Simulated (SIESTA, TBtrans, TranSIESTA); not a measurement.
# Green-function transport: Ir(111) with the stacking steps - + - + -, part 3 of 4

Which level of theory is enough for the transmission of Ir(111) with the stacking steps - + - + -? The current runs along the third cell vector; the first and last atoms are layers of the leads.

SIESTA 5.4.2, TranSIESTA 5.4.2 and TBtrans 5.4.2; PBE, numerical atomic orbitals (DZP), PseudoDojo norm-conserving files converted to PSML; other levels are named step by step (the session's first sound run).

So far. Step 2 (The electrode): SIESTA lists orbital radii in bohr. The longest on the lead's atoms, 5.96 bohr, is 3.15 Å, so two such orbitals overlap up to 6.31 Å; the nearest atoms of layers two apart are 9.08 Å apart. The projectors of the pseudopotentials let the Hamiltonian reach a little farther than the overlap. Step 3 (The junction at zero bias, case PBE, DZP): The open region is not held to a fixed charge; it ends 0.0014 electron over neutrality, which is small.

**4. Transmission at zero bias, case PBE, DZP**

This step: PBE, numerical atomic orbitals (DZP), PseudoDojo norm-conserving files converted to PSML; open system by non-equilibrium Green functions (TBtrans 5.4.2).

With the Hamiltonian fixed, the transmission follows on an energy grid along the real axis; no further self-consistency is needed.

The input, TBT.fdf:

```
TS.Voltage 0 eV
%block TBT.k
  18 0 0 0.0
  0 18 0 0.0
  0 0 1 0.0
%endblock TBT.k
%block TBT.Contour.line
  from -1.02 eV to 1.02 eV
  delta 0.04 eV
  method mid-rule
%endblock TBT.Contour.line
TBT.T.Bulk true
TBT.DOS.Gf true
TBT.T.Eig 0
TBT.Elecs.Eta 0.0001 eV
%include DEV.fdf
```

Launch:

```console
OMP_NUM_THREADS=1 mpirun -n 4 tbtrans TBT.fdf > dzp.tbt0.out
```

The program printed:

```text
[set-up: chosen lines alone; mixer, timer, moment and ruler lines and repeats of a warning are left out throughout]
                           *  WELCOME TO TBtrans  *
reinit: Reading from file TBT.fdf
reinit: System Label: DEV
tbt: Number of transport k-points = 164
tbt: Electronic temperature (reference)             =  300.0000 K
tbt: No applied bias
tbt:           >> Electrodes <<
tbt: >> Left
tbt:   Chemical shift                               =    0.000000 eV
tbt:   Electronic temperature                       =  300.000000 K
tbt:   Electrode self-energy imaginary Eta          =  0.1000E-03 eV
tbt: >> Right
tbt:   Chemical shift                               =    0.000000 eV
tbt:   Electronic temperature                       =  300.000000 K
tbt:   Electrode self-energy imaginary Eta          =  0.1000E-03 eV
ts:              >> TBtrans contour <<
 Left principal cell is perfect!
 Right principal cell is perfect!
Region (12): [A]-device
  [ 4 -- 15 ]
  [ 1 -- 3 ]
  [ 4 -- 5 ]
  [ 16 -- 18 ]
  [ 14 -- 15 ]
Region (7): [TRI] device region
tbt: [memory] sum of electrode and sparse: 9.628 MB
tbt: Estimated file size of DEV.TBT.nc: 11.018 MB
[...]
Currents (ensure entire Fermi function window):
Left -> Right, V [V] / I [A]:  0.00000     V /  0.00000     A
Left -> Right, V [V] / P [W]:  0.00000     V /  0.00000     W
```

It took 58 s on 4 MPI ranks of Arm Neoverse V1, shared host; peak memory 0.25 GiB.

Numbers from this step:

| Quantity | Value |
| --- | --- |
| transmission at the Fermi level | 1.307 |
| open channels of the lead | 1.690 |
| conductance | 1.309 G₀ |
| conductance per area | 1.56e15 S/m² |

One spin. Table of transmission by energy, zero at the Fermi level:

```csv
energy (eV),transmission
-1.000,0.865
-0.920,0.911
-0.880,0.917
-0.800,0.932
-0.720,0.952
-0.640,1.03
-0.600,0.979
-0.520,0.979
-0.440,0.993
-0.360,1.05
-0.320,1.04
-0.240,1.08
-0.160,1.13
-0.120,1.15
-0.040,1.29
0.000,1.31
0.040,1.35
0.120,1.34
0.160,1.33
0.240,1.33
0.320,1.37
0.360,1.39
0.440,1.43
0.520,1.33
0.600,1.23
0.640,1.28
0.680,1.32
0.720,1.24
0.800,1.08
0.880,0.912
0.920,0.835
1.000,0.713
```

At the mean Fermi level; k in fractions of b1, b2. Transmission by k, the first 40 of 164 rows:

```
      k1         k2    weight       t
 -0.4444  -2.11e-17  0.006173   1.404
 -0.3889   2.81e-19  0.006173  0.9922
 -0.3333  -1.37e-17  0.006173   1.986
 -0.2778   5.55e-18  0.006173   1.965
 -0.2222  -1.05e-17  0.006173   1.993
 -0.1667  -6.85e-18  0.006173   1.996
 -0.1111  -5.27e-18  0.006173   1.971
-0.05556  -2.64e-18  0.006173   1.923
       0          0  0.003086   1.843
     0.5   7.10e-18  0.003086   1.682
 -0.4444    0.05556  0.006173   1.035
 -0.3889    0.05556  0.006173   0.974
 -0.3333    0.05556  0.006173   2.546
 -0.2778    0.05556  0.006173   1.704
 -0.2222    0.05556  0.006173   1.902
 -0.1667    0.05556  0.006173   1.857
 -0.1111    0.05556  0.006173   1.887
-0.05556    0.05556  0.006173   1.916
       0    0.05556  0.006173   1.923
 0.05556    0.05556  0.006173   1.923
  0.1111    0.05556  0.006173   1.916
  0.1667    0.05556  0.006173   1.887
  0.2222    0.05556  0.006173   1.857
  0.2778    0.05556  0.006173   1.902
  0.3333    0.05556  0.006173   1.703
  0.3889    0.05556  0.006173   2.546
  0.4444    0.05556  0.006173   0.974
     0.5    0.05556  0.006173   1.035
 -0.4444     0.1111  0.006173  0.9902
 -0.3889     0.1111  0.006173  0.9344
 -0.3333     0.1111  0.006173   1.099
 -0.2778     0.1111  0.006173   1.859
 -0.2222     0.1111  0.006173   1.087
 -0.1667     0.1111  0.006173   1.669
 -0.1111     0.1111  0.006173   1.686
-0.05556     0.1111  0.006173   1.887
       0     0.1111  0.006173   1.971
 0.05556     0.1111  0.006173   1.916
  0.1111     0.1111  0.006173   1.971
  0.1667     0.1111  0.006173   1.887
```

Mulliken DOS an atom, one spin over height of the atomic layer and energy from the Fermi level.

Ten even steps from '_' (0.32 states/eV) to '@' (0.96 states/eV), each cell a mean:
```
==--::........::----::::
##**##@@++++@@##****++##
@@####%%####%%####%%@@@@
@@####%%%%%%%%####%%##%%
%%@@%%##****##%%@@##%%@@
####%%%%@@@@%%%%##****##
****##%%@@@@%%##**++==++
++++**##%%%%##**++====++
----++**####**++--::::--
**==++**********==++**##
====****++++****==------
::::--==----==--::::::::
____..::....::..________
__....::....::....______
____....____....________
::..::::::::::::....::::
----::..::::..::------==
--::::::::::::::::----==
----::::::::::::--------
----::..____..::--::::::
..________________......
..________________......
```
Columns: height of the atomic layer (Å) from 7.82 to 32.4; rows upwards: energy from the Fermi level (eV) from -1 to 1.

One spin. The open channels of the lead by energy, zero at the Fermi level:

```csv
energy (eV),open channels of the lead
-1.000,1.54
-0.920,1.48
-0.800,1.50
-0.720,1.54
-0.600,1.63
-0.520,1.63
-0.440,1.52
-0.320,1.47
-0.240,1.45
-0.160,1.45
-0.040,1.58
0.000,1.69
0.040,1.69
0.160,1.87
0.240,1.78
0.320,1.71
0.440,1.99
0.520,2.04
0.600,1.97
0.720,1.91
0.800,1.75
0.920,1.36
1.000,1.16
```

One spin; device region. The density of states, device by energy, zero at the Fermi level; read off at these points:

energy (eV), density of states, device (states/eV) and a bar from the least value:
```
   -1.000        4.3 
   -0.920        5.0 ###
   -0.880        4.3 
   -0.800        4.3 
   -0.720        5.5 #####
   -0.640        6.7 ##########
   -0.600        5.7 ######
   -0.520        6.1 ########
   -0.440        6.0 ########
   -0.360        5.0 ###
   -0.320        4.4 
   -0.240        4.9 ###
   -0.160        4.4 #
   -0.120        5.1 ####
   -0.040        6.1 ########
    0.000        7.2 ############
    0.040        6.7 ###########
    0.080        9.4 ######################
    0.120        8.3 #################
    0.160        8.7 ###################
    0.240        7.2 ############
    0.320        9.2 #####################
    0.360        8.3 #################
    0.440        9.4 ######################
    0.520       10.4 ##########################
    0.600       10.3 ##########################
    0.640       10.3 ##########################
    0.720       10.1 #########################
    0.800       10.5 ###########################
    0.840       11.3 ##############################
    0.880        8.8 ###################
    0.920        8.0 ################
    1.000        4.7 ##
```

The conductance is 1.31 G0. By hand: With G0 = 2e²/h = 77.48 µS, G = 1.31 × 77.48 µS = 101 µS, a resistance of 9.86 kΩ a cell. Per area that is a resistance of 6.4e-4 Ω µm², or 0.132 fΩ m² once the contact resistance of the lead's 1.650 channels (thermal mean) is taken off.

**5. Self-consistent junction, 0 V, case energy shift 0.02 Ry**

This step: PBE, numerical atomic orbitals (DZP), PseudoDojo norm-conserving files converted to PSML; open system by non-equilibrium Green functions (TranSIESTA 5.4.2).

Changed here: energy shift 0.02 Ry. The energy shift sets how far the orbitals reach: a smaller one gives longer tails, which matter for tunnelling. The electrode was run again at this level first.

The input, DEV.fdf:

```
SystemLabel DEV
NumberOfAtoms 18
NumberOfSpecies 1
%block ChemicalSpeciesLabel
  1 77 Ir
%endblock ChemicalSpeciesLabel
LatticeConstant 1.0 Ang
%block LatticeVectors
  2.736503 0.000000 0.000000
  1.368252 2.369881 0.000000
  0.000000 0.000000 40.218220
%endblock LatticeVectors
AtomicCoordinatesFormat Ang
%block AtomicCoordinatesAndAtomicSpecies
  0.000000 0.000000 1.117173 1
  1.368252 0.789960 3.351518 1
  2.736503 1.579921 5.585864 1
  0.000000 0.000000 7.820209 1
  1.368252 0.789960 10.054555 1
  2.736503 1.579921 12.288900 1
  1.368252 0.789960 14.523246 1
  2.736503 1.579921 16.757592 1
  1.368252 0.789960 18.991937 1
  2.736503 1.579921 21.226283 1
  1.368252 0.789960 23.460628 1
  2.736503 1.579921 25.694974 1
  0.000000 0.000000 27.929319 1
  1.368252 0.789960 30.163665 1
  2.736503 1.579921 32.398010 1
  0.000000 0.000000 34.632356 1
  1.368252 0.789960 36.866701 1
  2.736503 1.579921 39.101047 1
%endblock AtomicCoordinatesAndAtomicSpecies
XC.Functional GGA
XC.Authors PBE
PAO.BasisSize DZP
PAO.EnergyShift 0.02 Ry
PAO.SplitNorm 0.15
Mesh.Cutoff 300 Ry
ElectronicTemperature 300 K
Spin non-polarized
MaxSCFIterations 200
SCF.MustConverge true
SCF.DM.Tolerance 0.002
SCF.H.Tolerance 0.03 eV
TS.SCF.DM.Tolerance 0.0001
TS.SCF.H.Tolerance 2.205e-04 Ry
SCF.Mixer.Method Pulay
SCF.Mixer.Weight 0.05
SCF.Mixer.History 10
WriteMullikenPop 1
%block kgrid.MonkhorstPack
  10 0 0 0.0
  0 10 0 0.0
  0 0 2 0.0
%endblock kgrid.MonkhorstPack
%block TS.Elecs
  Left
  Right
%endblock TS.Elecs
%block TS.Elec.Left
  HS ELEC.TSHS
  DM-init bulk
  chemical-potential Left
  semi-inf-direction -A3
  electrode-position 1
  bulk true
  Eta 0.0001 eV
  Out-of-core true
  tbt.Out-of-core false
%endblock TS.Elec.Left
%block TS.Elec.Right
  HS ELEC.TSHS
  DM-init bulk
  chemical-potential Right
  semi-inf-direction +A3
  electrode-position end -1
  bulk true
  Eta 0.0001 eV
  Out-of-core true
  tbt.Out-of-core false
%endblock TS.Elec.Right
%block TS.ChemPots
  Left
  Right
%endblock TS.ChemPots
%block TS.ChemPot.Left
  mu V/2
  contour.eq
    begin
      C-Left
      T-Left
    end
%endblock TS.ChemPot.Left
%block TS.Contour.C-Left
  part circle
  from -120.0 eV + V/2 to -10 kT + V/2
  points 40
  method g-legendre
%endblock TS.Contour.C-Left
%block TS.Contour.T-Left
  part tail
  from prev to inf
  points 10
  method g-fermi
%endblock TS.Contour.T-Left
%block TS.ChemPot.Right
  mu -V/2
  contour.eq
    begin
      C-Right
      T-Right
    end
%endblock TS.ChemPot.Right
%block TS.Contour.C-Right
  part circle
  from -120.0 eV - V/2 to -10 kT - V/2
  points 40
  method g-legendre
%endblock TS.Contour.C-Right
%block TS.Contour.T-Right
  part tail
  from prev to inf
  points 10
  method g-fermi
%endblock TS.Contour.T-Right
TS.Elecs.Neglect.Principal true
TS.Contours.Eq.Pole 2.5 eV
%block TS.Contours.nEq
  neq
%endblock TS.Contours.nEq
%block TS.Contour.nEq.neq
  part line
  from -|V|/2 - 5 kT to |V|/2 + 5 kT
  delta 0.02 eV
  method mid-rule
%endblock TS.Contour.nEq.neq
Diag.ParallelOverK true
SaveElectrostaticPotential true
DM.UseSaveDM true
SolutionMethod transiesta
TS.Voltage 0 eV
TS.SCF.dQ.Converge false
TS.Contours.nEq.Eta 0.005 eV
```

Launch:

```console
OMP_NUM_THREADS=1 mpirun -n 4 siesta DEV.fdf > short.scf0.out
```

The program printed:

```text
[...]
initatomlists: Number of atoms, orbitals, and projectors:     18   342   576
siesta: k-grid: Number of k-points = 116
ts: Voltage                                         =    0.0000 Volts
Attempting to read DM, EDM from TSDE file... Failed...
Attempting to read DM from file... Failed...
InitMesh: MESH = 30 x 30 x 432 = 388800
[...]
iscf     Eharris(eV)        E_KS(eV)     FreeEng(eV)     dDmax    Ef(eV) dHmax(eV)
[...]
ts-scf:   11   -62556.010594   -62556.008673   -62556.008673  0.000099 -1.673291  0.077553
[...]
ts-scf:   13   -62556.011251   -62556.008686   -62556.008686  0.000058 -1.673291  0.004563
ts-q:   203.358    50.357     0.642    50.357     0.643  0.873E-03
ts-scf:   14   -62556.011686   -62556.010234   -62556.010234  0.000066 -1.673291  0.001962
[...]
SCF Convergence by DM+H criterion
max |DM_out - DM_in|         :     0.0000660999
max |H_out - H_in|      (eV) :     0.0019624288
     Q(TS) - Q(dev)          :     0.0008727629
SCF cycle converged after 14 iterations
Total charge                  [Q]  :    306.00087
Excess charge                [dQ]  :  8.72763E-04
siesta:         Total =  -56367.051277
siesta:         Fermi =      -1.673291
Job completed
```

Elapsed: 3.4 min, on 4 MPI ranks; peak memory 0.94 GiB.

The open region is not held to a fixed charge; it ends 8.7e-4 electron over neutrality, which is small.

**6. T(E) at 0 V, case energy shift 0.02 Ry**

This step: PBE, numerical atomic orbitals (DZP), PseudoDojo norm-conserving files converted to PSML; open system by non-equilibrium Green functions (TBtrans 5.4.2).

TBT.fdf is that of step 4.

Launch:

```console
OMP_NUM_THREADS=1 mpirun -n 4 tbtrans TBT.fdf > short.tbt0.out
```

The program printed:

```text
[set-up: chosen lines alone; mixer, timer, moment and ruler lines and repeats of a warning are left out throughout]
                           *  WELCOME TO TBtrans  *
reinit: Reading from file TBT.fdf
reinit: System Label: DEV
tbt: Number of transport k-points = 164
tbt: Electronic temperature (reference)             =  300.0000 K
tbt: No applied bias
tbt:           >> Electrodes <<
tbt: >> Left
tbt:   Chemical shift                               =    0.000000 eV
tbt:   Electronic temperature                       =  300.000000 K
[...]
tbt:   Electronic temperature                       =  300.000000 K
tbt:   Electrode self-energy imaginary Eta          =  0.1000E-03 eV
ts:              >> TBtrans contour <<
 Left principal cell is perfect!
 Right principal cell is perfect!
Region (12): [A]-device
  [ 4 -- 15 ]
  [ 1 -- 3 ]
  [ 4 -- 5 ]
  [ 16 -- 18 ]
  [ 14 -- 15 ]
Region (7): [TRI] device region
tbt: [memory] sum of electrode and sparse: 7.625 MB
tbt: Estimated file size of DEV.TBT.nc: 11.018 MB
[...]
Currents (ensure entire Fermi function window):
Left -> Right, V [V] / I [A]:  0.00000     V /  0.00000     A
Left -> Right, V [V] / P [W]:  0.00000     V /  0.00000     W
```

Run time: 57 s. Hardware: 4 MPI ranks; peak memory 0.19 GiB.

One spin. Table of transmission by energy, zero at the Fermi level:

```
energy (eV)  transmission
     -1.000         0.849
     -0.920         0.895
     -0.800         0.930
     -0.720         0.961
     -0.640          1.02
     -0.600         0.974
     -0.520         0.966
     -0.440         0.953
     -0.320          1.04
     -0.240          1.09
     -0.160          1.12
     -0.040          1.27
      0.000          1.31
      0.040          1.35
      0.160          1.33
      0.240          1.33
      0.320          1.40
      0.440          1.44
      0.520          1.36
      0.600          1.25
      0.680          1.31
      0.720          1.23
      0.800          1.07
      0.920         0.828
      1.000         0.712
```

The conductance is 1.31 G0, within 0.5 % of that of the case PBE, DZP. Per area that is a resistance of 6.4e-4 Ω µm², or 0.132 fΩ m² once the contact resistance of the lead's 1.642 channels (thermal mean) is taken off.

**7. The junction at zero bias, case periodic cell**

This step: PBE, numerical atomic orbitals (DZP), PseudoDojo norm-conserving files converted to PSML; periodic run of the junction (SIESTA 5.4.2).

Changed here: periodic cell. A periodic run needs no contour and no self-energies in its cycle; at zero bias it agrees with the open one where the leads screen well.

Edit DEV.fdf of step 5 so:

```diff
@@ -36,3 +36,3 @@
 PAO.BasisSize DZP
-PAO.EnergyShift 0.02 Ry
+PAO.EnergyShift 0.01 Ry
 PAO.SplitNorm 0.15
@@ -43,6 +43,4 @@
 SCF.MustConverge true
-SCF.DM.Tolerance 0.002
-SCF.H.Tolerance 0.03 eV
-TS.SCF.DM.Tolerance 0.0001
-TS.SCF.H.Tolerance 2.205e-04 Ry
+SCF.DM.Tolerance 0.0001
+SCF.H.Tolerance 0.001 eV
 SCF.Mixer.Method Pulay
@@ -140,5 +138,3 @@
 DM.UseSaveDM true
-SolutionMethod transiesta
-TS.Voltage 0 eV
-TS.SCF.dQ.Converge false
-TS.Contours.nEq.Eta 0.005 eV
+SolutionMethod diagon
+TS.HS.Save true
```

Launch:

```console
OMP_NUM_THREADS=1 mpirun -n 4 siesta DEV.fdf > periodic.scf0.out
```

The program printed:

```text
[...]
initatomlists: Number of atoms, orbitals, and projectors:     18   342   576
siesta: k-grid: Number of k-points = 116
Attempting to read DM from file... Failed...
InitMesh: MESH = 30 x 30 x 432 = 388800
[...]
iscf     Eharris(eV)        E_KS(eV)     FreeEng(eV)     dDmax    Ef(eV) dHmax(eV)
[...]
scf:   29   -56383.664312   -56383.664312   -56383.710808  0.000063 -1.280230  0.001370
   scf:   30   -56383.664311   -56383.664312   -56383.710808  0.000042 -1.280349  0.003889
   scf:   31   -56383.664312   -56383.664312   -56383.710808  0.000010 -1.280371  0.001085
   scf:   32   -56383.664312   -56383.664312   -56383.710808  0.000030 -1.280426  0.000715
[...]
SCF Convergence by DM+H criterion
max |DM_out - DM_in|         :     0.0000304049
max |H_out - H_in|      (eV) :     0.0007151031
SCF cycle converged after 32 iterations
siesta:         Total =  -56383.664312
siesta:         Fermi =      -1.280426
Job completed
```

Wall time 3 min (4 MPI ranks); peak memory 1 GiB.

Counted from each run's Fermi level, the end layer's on-site energies lie 0.0059 eV from those of the bulk electrode, a small step on average.

**8. T(E) at 0 V, case periodic cell**

This step: PBE, numerical atomic orbitals (DZP), PseudoDojo norm-conserving files converted to PSML; Hamiltonian of the periodic cell between leads' self-energies (TBtrans 5.4.2).

Edit TBT.fdf of step 6 so:

```diff
@@ -1,2 +1,3 @@
 TS.Voltage 0 eV
+TBT.HS DEV.TSHS
 %block TBT.k
```

Launch:

```console
OMP_NUM_THREADS=1 mpirun -n 4 tbtrans TBT.fdf > periodic.tbt0.out
```

The program printed:

```text
[set-up: chosen lines alone; mixer, timer, moment and ruler lines and repeats of a warning are left out throughout]
                           *  WELCOME TO TBtrans  *
reinit: Reading from file TBT.fdf
reinit: System Label: DEV
tbt: Number of transport k-points = 164
tbt: Electronic temperature (reference)             =  300.0000 K
tbt: No applied bias
tbt:           >> Electrodes <<
tbt: >> Left
tbt:   Chemical shift                               =    0.000000 eV
tbt:   Electronic temperature                       =  300.000000 K
[...]
tbt:   Electronic temperature                       =  300.000000 K
tbt:   Electrode self-energy imaginary Eta          =  0.1000E-03 eV
ts:              >> TBtrans contour <<
 Left principal cell is perfect!
 Right principal cell is perfect!
Region (12): [A]-device
  [ 4 -- 15 ]
  [ 1 -- 3 ]
  [ 4 -- 5 ]
  [ 16 -- 18 ]
  [ 14 -- 15 ]
Region (7): [TRI] device region
tbt: [memory] sum of electrode and sparse: 9.628 MB
tbt: Estimated file size of DEV.TBT.nc: 11.018 MB
[...]
Currents (ensure entire Fermi function window):
Left -> Right, V [V] / I [A]:  0.00000     V /  0.00000     A
Left -> Right, V [V] / P [W]:  0.00000     V /  0.00000     W
```

It took 58 s on 4 MPI ranks; peak memory 0.25 GiB.

One spin. Transmission against energy, zero at the Fermi level:

```csv
energy (eV),transmission
-1.000,0.865
-0.920,0.905
-0.800,0.932
-0.720,0.953
-0.640,1.04
-0.600,0.981
-0.520,0.973
-0.440,0.988
-0.320,1.04
-0.240,1.08
-0.160,1.13
-0.040,1.29
0.000,1.30
0.040,1.35
0.160,1.33
0.240,1.33
0.320,1.36
0.440,1.43
0.520,1.34
0.600,1.22
0.680,1.32
0.720,1.25
0.800,1.09
0.920,0.837
1.000,0.715
```

The conductance is 1.31 G0, within 0.5 % of that of the case PBE, DZP. Per area that is a resistance of 6.4e-4 Ω µm², or 0.133 fΩ m² once the contact resistance of the lead's 1.650 channels (thermal mean) is taken off.

**9. Self-consistent junction, 0 V, case two zetas on s and p semicore shells**

This step: PBE, numerical atomic orbitals (DZP), PseudoDojo norm-conserving files converted to PSML; open system by non-equilibrium Green functions (TranSIESTA 5.4.2).

Changed here: two zetas on s and p semicore shells. A second zeta on the semicore shells lowers the energy and can shift d bands. The electrode was run again at this level first.

Edit DEV.fdf of step 7 so:

```diff
@@ -43,4 +43,6 @@
 SCF.MustConverge true
-SCF.DM.Tolerance 0.0001
-SCF.H.Tolerance 0.001 eV
+SCF.DM.Tolerance 0.002
+SCF.H.Tolerance 0.03 eV
+TS.SCF.DM.Tolerance 0.0001
+TS.SCF.H.Tolerance 2.205e-04 Ry
 SCF.Mixer.Method Pulay
@@ -49,2 +51,13 @@
 WriteMullikenPop 1
+%block PAO.Basis
+Ir 4
+  n=5 0 2
+    0.0 0.0
+  n=6 0 2 P 1
+    0.0 0.0
+  n=5 1 2
+    0.0 0.0
+  n=5 2 2
+    0.0 0.0
+%endblock PAO.Basis
 %block kgrid.MonkhorstPack
@@ -138,3 +151,5 @@
 DM.UseSaveDM true
-SolutionMethod diagon
-TS.HS.Save true
+SolutionMethod transiesta
+TS.Voltage 0 eV
+TS.SCF.dQ.Converge false
+TS.Contours.nEq.Eta 0.005 eV
```

Launch:

```console
OMP_NUM_THREADS=1 mpirun -n 4 siesta DEV.fdf > semicore.scf0.out
```

The program printed:

```text
[...]
initatomlists: Number of atoms, orbitals, and projectors:     18   414   576
siesta: k-grid: Number of k-points = 116
ts: Voltage                                         =    0.0000 Volts
Attempting to read DM, EDM from TSDE file... Failed...
Attempting to read DM from file... Failed...
InitMesh: MESH = 30 x 30 x 432 = 388800
[...]
iscf     Eharris(eV)        E_KS(eV)     FreeEng(eV)     dDmax    Ef(eV) dHmax(eV)
[...]
ts-scf:   17   -62594.554558   -62594.563791   -62594.563791  0.000109 -2.483335  0.005706
[...]
ts-scf:   19   -62594.563098   -62594.564234   -62594.564234  0.000017 -2.483335  0.004188
ts-q:   203.565    50.565     0.435    50.565     0.436  0.121E-02
ts-scf:   20   -62594.562285   -62594.563234   -62594.563234  0.000016 -2.483335  0.001986
[...]
SCF Convergence by DM+H criterion
max |DM_out - DM_in|         :     0.0000164238
max |H_out - H_in|      (eV) :     0.0019859040
     Q(TS) - Q(dev)          :     0.0012058244
SCF cycle converged after 20 iterations
Total charge                  [Q]  :    306.00121
Excess charge                [dQ]  :  1.20582E-03
siesta:         Total =  -56386.674580
siesta:         Fermi =      -2.483335
Job completed
```

Elapsed: 5.6 min, on 4 MPI ranks; peak memory 1.1 GiB.

The open region is not held to a fixed charge; it ends 0.0012 electron over neutrality, which is small.

(Continued in part 4 of 4.)

[Logs are printed without paths, hosts, clocks, repeated set-up lines and the standing remarks that a program may print on its own settings, such as how far it seeks lower states.]

[Hosts, paths, dates, database ids (printed as entryN), source tags and the programs' standing remarks are cut or masked in the printed files.]

[The hand estimate by Mott's formula is printed only where it lies within 25 % of the full integral.]
